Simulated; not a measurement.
Entries from a set of simulations; values are calculated unless marked as measured.

```cif
data_gef
_symmetry_space_group_name_H-M 'P 1'
_symmetry_Int_Tables_number 1
_cell_length_a 4.2443
_cell_length_b 4.2443
_cell_length_c 26.5169
_cell_angle_alpha 90.000
_cell_angle_beta 90.000
_cell_angle_gamma 120.000
_cell_volume 413.69
loop_
_atom_site_label
_atom_site_type_symbol
_atom_site_fract_x
_atom_site_fract_y
_atom_site_fract_z
_atom_site_occupancy
F1 F 0.66667 0.33333 0.33941 1
Ge2 Ge 0.66667 0.33333 0.40540 1
Ge3 Ge 0.33333 0.66667 0.42579 1
F4 F 0.33333 0.66667 0.49225 1
F5 F 0.66667 0.33333 0.50775 1
Ge6 Ge 0.66667 0.33333 0.57421 1
Ge7 Ge 0.33333 0.66667 0.59460 1
F8 F 0.33333 0.66667 0.66059 1
_calc_subject 'F-GeGe-F chair bilayer (AA) in a perpendicular field'
_calc_method 'plane-wave DFT, r2SCAN-D4, built-in PAW (and 1 further level or step)'
_calc_program 'unnamed code'
_calc_settings_of_one_run 'cutoff 500 eV, 12×12×1 k-mesh, smearing width 0.05 eV, 2 layers, stack F-GeGe-F chair bilayer (AA), PAW set soft 2'
_calc_cost '9 runs, 9.7 min in all on 4 threads of Intel Xeon Platinum 8375C at 2.90GHz (Ice Lake), shared host (the runs of this entry)'
_calc_notes 'The program’s warnings: xc potential rough in thin density. Semilocal functionals give gaps that are too small, and excitons are not included. Spin-orbit coupling is left out.'
_calc_gap_without_field '0.0636 eV'
_calc_ionisation_energy_upper_face '7.26 eV'
_calc_electron_affinity_upper_face '7.19 eV'
_calc_equivalent_conductor_thickness_atoms_held '6.81 Å'
```

[Logs are printed without paths, hosts, clocks, repeated set-up lines and the standing remarks that a program may print on its own settings, such as how far it seeks lower states.]

[Hosts, paths, dates, database ids (printed as entryN), source tags and the programs' standing remarks are cut or masked in the printed files.]

[Maps of the electrostatic potential energy from the program leave out the sawtooth potential of an applied field or a dipole correction, so their vacuum need not be flat; planar profiles and work functions include it.]
